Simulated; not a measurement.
# MgSe (001) on Ir(100): work function and capacitance, part 4 of 5

Aim: how a film of MgSe (001) changes the work function of Ir(100), and how thick it looks to a field.

Plane-wave DFT, PBE, built-in PAW.

So far, work function, upper face (eV): step 2 (the bare metal) 5.55; step 3 (10 atoms, units 1) 3.62; step 6 (12 atoms, units 2) 3.91.

### Step 9. Response with the atoms held, 12 atoms, units 2

This step: plane-wave DFT, PBE, built-in PAW; a film on a metal in a field, atoms held.

The two fields give this film's response with the atoms held: the electronic part.

This step gave:

| Quantity | Value |
| --- | --- |
| equivalent conductor thickness p/(ε₀AE) | 13.81 Å |
| distance between the outer atoms | 11.26 Å |
| vacuum-equivalent thickness | -0.9064 Å |
| film thickness | 5.464 Å |

Local field over the applied field, running mean. From the potentials at -0.1 and 0.1 V/Å; running mean over 1.912 and then 2.73 Å. The local field over applied field by z:

```
z (Å)  local field over applied field
    5                           0.978
    6                           0.882
    7                           0.630
    8                           0.300
    9                          0.0699
   10                         -3.8e-4
   11                          1.1e-5
   12                         -5.3e-4
   13                         -8.0e-4
   14                         0.00417
   15                          0.0220
   16                          0.0470
   17                          0.0762
   18                           0.101
   19                           0.109
   20                           0.155
   21                           0.340
   22                           0.634
   23                           0.873
   24                           0.974
   25                           0.996
```

Electrons, planar mean, per unit field. Induced electron density against z:

```
z (Å)  induced electron density (e/Å³ per V/Å)
  4.5                                   1.8e-5
  5.0                                   5.2e-5
  5.5                                   1.5e-4
  6.0                                   3.8e-4
  6.5                                   9.4e-4
  7.0                                  0.00212
  7.5                                  0.00379
  8.0                                  0.00398
  8.5                                  -4.5e-4
  9.0                                   4.3e-4
  9.5                                  -2.5e-4
 10.0                                  -8.5e-5
 10.5                                   1.3e-4
 11.0                                   7.1e-5
 11.5                                  -4.0e-5
 12.0                                  -7.8e-5
 12.5                                   2.9e-5
 13.0                                  -2.1e-5
 13.5                                   7.7e-5
 14.0                                  -2.7e-5
 14.5                                  -1.7e-5
 15.0                                  -7.4e-5
 15.5                                  -6.1e-4
 16.0                                  -1.0e-4
 16.5                                  -6.5e-5
 17.0                                   2.3e-4
 17.5                                  -5.0e-5
 18.0                                  -8.8e-4
 18.5                                  -4.9e-4
 19.0                                   6.8e-4
 19.5                                   7.5e-4
 20.0                                   1.1e-4
 20.5                                  -5.6e-4
 21.0                                 -0.00251
 21.5                                 -0.00345
 22.0                                 -0.00224
 22.5                                 -0.00107
 23.0                                  -4.5e-4
 23.5                                  -1.8e-4
 24.0                                  -6.6e-5
 24.5                                  -2.4e-5
 25.0                                  -8.0e-6
```

By hand: between -0.1 and 0.1 V/Å the dipole changes by 0.2276 e·Å, a slope of 1.138 e·Å²/V. A perfect conductor of thickness t has p = ε₀AEt, so t = 180.95 × 1.138 / 14.906 = 13.81 Å (e/ε₀ = 180.95 V·Å, A in Å²).

From the metal's top layer to the film's top atom it is 5.5 Å, gap included. Seen from far outside, the potential is that of a bare conductor whose surface lies 0.91 Å over the top atom: the vacuum-equivalent thickness, -0.91 Å.

### Step 10. Film on the metal, relaxed, 14 atoms, units 3

This step: plane-wave DFT, PBE, built-in PAW.

System of this step: 3 units of MgSe (001) on Ir(100). The cell holds 14 atoms: 8 Ir, 3 Mg and 3 Se. Cell: a = 3.861 Å, b = 3.861 Å, c = 32.156 Å, α = 90.0°, β = 90.0°, γ = 90.0°. Regions: metal, 8 atoms (8 Ir); film, 6 atoms (3 Mg and 3 Se). Vacuum lies along c.

The next thickness, treated alike, to see whether the work function has settled and what the added layers screen.

input.yaml reads:

```yaml
crystal:
  lattice:
    - [3.86080303, 0.0, 0.0]
    - [0.0, 3.86080303, 0.0]
    - [0.0, 0.0, 32.1561574672]
  atoms:
    - { symbol: Ir, position: [0.0, 0.5, 0.2798841873] }
    - { symbol: Ir, position: [0.5, 0.0, 0.2798841873] }
    - { symbol: Ir, position: [0.0, 0.0, 0.3393352942] }
    - { symbol: Ir, position: [0.5, 0.5, 0.3393352942] }
    - { symbol: Ir, position: [0.0, 0.5, 0.3987864012] }
    - { symbol: Ir, position: [0.5, 0.0, 0.3987864012] }
    - { symbol: Ir, position: [0.0, 0.0, 0.4582375081] }
    - { symbol: Ir, position: [0.5, 0.5, 0.4582375081] }
    - { symbol: Mg, position: [0.0, 0.0, 0.5503194057] }
    - { symbol: Se, position: [0.5, 0.5, 0.5503194057] }
    - { symbol: Mg, position: [0.5, 0.5, 0.6352176092] }
    - { symbol: Se, position: [0.0, 0.0, 0.6352176092] }
    - { symbol: Mg, position: [0.0, 0.0, 0.7201158127] }
    - { symbol: Se, position: [0.5, 0.5, 0.7201158127] }
kpoints:
  mp_grid: { grid: [10, 10, 1] }
hamiltonian:
  xc: pbe
scf:
  occupations: { method: fermi_dirac, width: 0.1 }
  convergence: { dr2_threshold: 1.0e-09 }
efield:
  axis: 3
  dipole_correction: true
  ramp_position: 0.97
  ramp_width: 0.06
relax:
  f_tol: 0.01
  max_steps: 90
  constraints: [{ sites: [0, 1, 2, 3] }]
output:
  write_potential: true
  write_density: true
  volumetric_format: npy
```

Command:

```console
$ dft run input.yaml --threads 4 --pin off --max-ram 12288MiB --backend cpu --events-out ev --progress --plain --runs-dir out
```

Numbers of over 12 decimals in the logs are rounded to 6 here.

Output:

```text
[...]
Crystal: 14 atoms, lattice volume = 479.313 Å³
Basis set: ecut = 420 eV, 9411 PW (Γ), exchange–correlation on 54×54×432 points (8 copies of the dense FFT grid, shifted against one another)
Bands: 129, of which v1, the nominal top of the filled ones, is band 107 counted from 1 (106 counted from 0)
Symmetry: 8 space group operations
[...]
- { symbol: Ir, position: [0, 0.0, 0.456216] }
    - { symbol: Ir, position: [0.5, 0.5, 0.460848] }
    - { symbol: Mg, position: [0, 0.0, 0.539103] }
    - { symbol: Se, position: [0.5, 0.5, 0.540778] }
    - { symbol: Mg, position: [0.5, 0.5, 0.633381] }
    - { symbol: Se, position: [0, 0.0, 0.627107] }
    - { symbol: Mg, position: [0, 0.0, 0.709320] }
    - { symbol: Se, position: [0.5, 0.5, 0.718741] }
[key lines of the parts left out:]
SCF converged after 7 iterations
Free energy (F): -117663.821364 eV
Fermi energy:    6.003485 eV
Dipole field:    D = 0.057524 V/Å  (p = 0.152372 e·Å, saw-weighted, corrected)
Work function:   Φ+ = 3.7033 eV   Φ− = 5.5531 eV
```

Run time: 4.4 min. Hardware: 4 threads of Arm Neoverse V1, shared host; peak memory 2 GiB.

Step by step:

```
step  energy less that of the first step (eV)  largest force component (eV/Å)
   1                                   0.0000                          0.8982
   2                                  -0.3926                          0.6593
   3                                  -0.4751                          0.3208
   4                                  -0.4869                          0.0597
   5                                  -0.4876                          0.0156
   6                                  -0.4876                          0.0014
```

The run keeps the 8 symmetry operations that it works with, so distortions that break them were not tested.

The atoms that moved most (Å):

```
atom     dx     dy      dz  length
 Mg9  0.000  0.000  -0.361   0.361
Mg13  0.000  0.000  -0.347   0.347
Se10  0.000  0.000  -0.307   0.307
Se12  0.000  0.000  -0.261   0.261
 Ir8  0.000  0.000   0.084   0.084
 Ir7  0.000  0.000  -0.065   0.065
Mg11  0.000  0.000  -0.059   0.059
 Ir5  0.000  0.000   0.058   0.058
```

The relaxation took 6 steps and lowered the energy by 0.49 eV; the largest force on the free atoms ends at 0.0014 eV/Å.

The work function is now 3.70 eV, -1.85 eV from the bare metal.

### Step 11. Atoms held, 14 atoms, units 3, field 0.1 V/Å

input.yaml reads:

```yaml
crystal:
  lattice:
    - [3.86080303, 0.0, 0.0]
    - [0.0, 3.86080303, 0.0]
    - [0.0, 0.0, 32.1561574672]
  atoms:
    - { symbol: Ir, position: [0.0, 0.5, 0.2798841873] }
    - { symbol: Ir, position: [0.5, 0.0, 0.2798841873] }
    - { symbol: Ir, position: [0.0, 0.0, 0.3393352942] }
    - { symbol: Ir, position: [0.5, 0.5, 0.3393352942] }
    - { symbol: Ir, position: [0.0, 0.5, 0.4005764548] }
    - { symbol: Ir, position: [0.5, 0.0, 0.4005764548] }
    - { symbol: Ir, position: [0.0, 0.0, 0.4562156048] }
    - { symbol: Ir, position: [0.5, 0.5, 0.4608481301] }
    - { symbol: Mg, position: [0.0, 0.0, 0.5391032561] }
    - { symbol: Se, position: [0.5, 0.5, 0.540777893] }
    - { symbol: Mg, position: [0.5, 0.5, 0.6333813717] }
    - { symbol: Se, position: [0.0, 0.0, 0.627107497] }
    - { symbol: Mg, position: [0.0, 0.0, 0.7093199076] }
    - { symbol: Se, position: [0.5, 0.5, 0.7187414201] }
kpoints:
  mp_grid: { grid: [10, 10, 1] }
hamiltonian:
  xc: pbe
scf:
  occupations: { method: fermi_dirac, width: 0.1 }
  convergence: { dr2_threshold: 1.0e-10 }
efield:
  axis: 3
  dipole_correction: true
  ramp_position: 0.9644
  ramp_width: 0.0633
  amplitude: 0.1
output:
  write_potential: true
  write_density: true
  volumetric_format: npy
```

Output:

```text
[...]
Crystal: 14 atoms, lattice volume = 479.313 Å³
Basis set: ecut = 420 eV, 9411 PW (Γ)
Bands: 129, of which v1, the nominal top of the filled ones, is band 107 counted from 1 (106 counted from 0)
Symmetry: 8 space group operations
[...]
k-points: 21 of 100
[...]
k-point 0: bands = [... 103 lower, 6.0970, 6.0970, 6.4203, 6.6712, 6.7163, 6.8839, 6.9762, 7.0532, ... 18 higher]
  k-point 1: bands = [... 103 lower, 6.0181, 6.0299, 6.3475, 6.3877, 6.7008, 6.8476, 6.8752, 7.0333, ... 18 higher]
  k-point 2: bands = [... 103 lower, 5.7342, 5.7496, 5.8801, 6.1762, 6.3412, 6.4282, 6.5656, 6.9207, ... 18 higher]
  k-point 20: bands = [... 103 lower, 5.6862, 5.6862, 5.7035, 5.8947, 6.0834, 6.6261, 6.6261, 6.6334, ... 18 higher]
[key lines of the parts left out:]
SCF converged after 15 iterations
Free energy (F): -117663.843421 eV
Fermi energy:    5.962055 eV
Dipole field:    D = 0.108108 V/Å  (p = 0.286363 e·Å, saw-weighted, corrected)
```

Run time: 75 s. Hardware: 4 threads; peak memory 2.3 GiB; 4.9 min of CPU time.

The dipole is 0.286 e·Å.

### Step 12. Single point, 14 atoms, units 3, field -0.1 V/Å

Changes to input.yaml since step 11:

```diff
@@ -32,3 +32,3 @@
   ramp_width: 0.0633
-  amplitude: 0.1
+  amplitude: -0.1
 output:
```

Output:

```text
[...]
Crystal: 14 atoms, lattice volume = 479.313 Å³
Basis set: ecut = 420 eV, 9411 PW (Γ)
Bands: 129, of which v1, the nominal top of the filled ones, is band 107 counted from 1 (106 counted from 0)
Symmetry: 8 space group operations
[...]
k-points: 21 of 100
[...]
k-point 0: bands = [... 103 lower, 6.1616, 6.1616, 6.4879, 6.6746, 6.7826, 6.8449, 7.0421, 7.1192, ... 18 higher]
  k-point 1: bands = [... 103 lower, 6.0824, 6.0981, 6.4131, 6.4563, 6.7726, 6.9134, 6.9398, 7.0992, ... 18 higher]
  k-point 2: bands = [... 103 lower, 5.7994, 5.8140, 5.9450, 6.2432, 6.4055, 6.4946, 6.6313, 6.9866, ... 18 higher]
  k-point 20: bands = [... 103 lower, 5.7518, 5.7518, 5.7696, 5.9609, 6.1099, 6.5814, 6.6921, 6.6921, ... 18 higher]
[key lines of the parts left out:]
SCF converged after 15 iterations
Free energy (F): -117663.812954 eV
Fermi energy:    6.028205 eV
Dipole field:    D = 0.006833 V/Å  (p = 0.018099 e·Å, saw-weighted, corrected)
```

Wall time 77 s (4 threads); peak memory 2.3 GiB; 5 min of CPU time.

The dipole is 0.0181 e·Å.

### Step 13. Response with the atoms held, 14 atoms, units 3

This step: plane-wave DFT, PBE, built-in PAW; a film on a metal in a field, atoms held.

This step gave:

| Item | Value |
| --- | --- |
| equivalent conductor thickness p/(ε₀AE) | 16.28 Å |
| distance between the outer atoms | 14.11 Å |
| vacuum-equivalent thickness | -0.5276 Å |
| film thickness | 8.293 Å |

Local field over the applied field, running mean. From the potentials at -0.1 and 0.1 V/Å; running mean over 1.912 and then 2.73 Å. Local field over applied field against z:

```
z (Å)  local field over applied field
    5                           0.978
    6                           0.882
    7                           0.630
    8                           0.300
    9                          0.0703
   10                          3.2e-5
   11                          1.6e-4
   12                         -6.3e-4
   13                         -8.5e-4
   14                         0.00405
   15                          0.0193
   16                          0.0398
   17                          0.0676
   18                           0.102
   19                           0.122
   20                           0.126
   21                           0.120
   22                           0.115
   23                           0.180
   24                           0.393
   25                           0.689
   26                           0.903
   27                           0.982
```

Electrons, planar mean, per unit field. Table of induced electron density by z:

```
z (Å)  induced electron density (e/Å³ per V/Å)
  4.5                                   1.8e-5
  5.0                                   5.2e-5
  5.5                                   1.5e-4
  6.0                                   3.8e-4
  6.5                                   9.4e-4
  7.0                                  0.00211
  7.5                                  0.00378
  8.0                                  0.00399
  8.5                                  -4.9e-4
  9.0                                   3.7e-4
  9.5                                  -2.5e-4
 10.0                                  -8.9e-5
 10.5                                   1.4e-4
 11.0                                   6.9e-5
 11.5                                  -3.1e-5
 12.0                                  -8.8e-5
 12.5                                   3.4e-5
 13.0                                  -1.8e-5
 13.5                                   8.0e-5
 14.0                                  -4.0e-5
 14.5                                  -1.6e-5
 15.0                                  -8.8e-5
 15.5                                  -5.6e-4
 16.0                                   5.6e-6
 16.5                                   7.0e-7
 17.0                                   1.1e-4
 17.5                                  -8.7e-5
 18.0                                  -8.4e-4
 18.5                                  -7.5e-4
 19.0                                   4.1e-4
 19.5                                   6.9e-4
 20.0                                   3.5e-4
 20.5                                  -4.4e-4
 21.0                                  -6.7e-4
 21.5                                  -2.8e-6
 22.0                                   8.4e-4
 22.5                                   4.3e-4
 23.0                                  -4.4e-6
 23.5                                 -0.00107
 24.0                                 -0.00322
 24.5                                 -0.00313
 25.0                                 -0.00174
 25.5                                  -7.7e-4
 26.0                                  -3.1e-4
 26.5                                  -1.2e-4
 27.0                                  -4.2e-5
 27.5                                  -1.4e-5
```

From the metal's top layer to the film's top atom it is 8.3 Å, gap included. Seen from far outside, the potential is that of a bare conductor whose surface lies 0.53 Å over the top atom: the vacuum-equivalent thickness, -0.53 Å.

[end of part 4 of 5]

[Logs are printed without paths, hosts, clocks, repeated set-up lines and the standing remarks that a program may print on its own settings, such as how far it seeks lower states.]

[Hosts, paths, dates, database ids (printed as entryN), source tags and the programs' standing remarks are cut or masked in the printed files.]

[Maps of the electrostatic potential energy from the program leave out the sawtooth potential of an applied field or a dipole correction, so their vacuum need not be flat; planar profiles and work functions include it.]
